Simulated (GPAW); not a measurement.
Records of electronic-structure calculations.

```json
{"subject": "NbGe2P4 monolayer in an electric field", "lattice_ang": [[3.6179, -0.0, 0.0], [-1.8089, 3.1331, 0.0], [0.0, 0.0, 27.7316]], "atoms": [["P", 1.0, 1.0, 0.3245], ["Ge", 0.3333, 0.6667, 0.3633], ["P", 0.3333, 0.6667, 0.4484], ["Nb", 1.0, 0.0, 0.5], ["P", 0.3333, 0.6667, 0.5516], ["Ge", 0.3333, 0.6667, 0.6367], ["P", 0.0, 0.0, 0.6755]], "method": "GPAW, PAW setups; slab in vacuum (and 2 further levels or steps)", "program": "GPAW 26.7.0", "settings_of_one_run": "mode pw, cutoff 400 eV, PBE, k mesh (9, 9), fermi-dirac smearing, smearing width 0.05 eV, nbands 200, dipole on, probe 6.8 Å, vac 9 Å, collinear spin, starting moments 0 0 0 1 0 0 0 μB", "cost": "10 runs, 2.7 h in all on 1 thread of Arm Neoverse V1, shared host (the runs of this entry)", "notes": "One magnetic start was tried; another order may lie lower. The layer’s cell and atoms come from the relaxation; spin-orbit coupling and temperature are left out.", "results": {"work_function_upper_and_lower_face": "5.511 and 5.498 eV", "dipole_along_the_normal": "9.2e-4 e Å, near the numerical noise", "induced_dipole_per_field": "0.739 e Å per V/Å", "out_of_plane_polarisability_per_area_alpha_eps_0_a": "11.8 Å"}}
```

[Logs are printed without paths, hosts, clocks, repeated set-up lines and the standing remarks that a program may print on its own settings, such as how far it seeks lower states.]

[Hosts, paths, dates, database ids (printed as entryN), source tags and the programs' standing remarks are cut or masked in the printed files.]
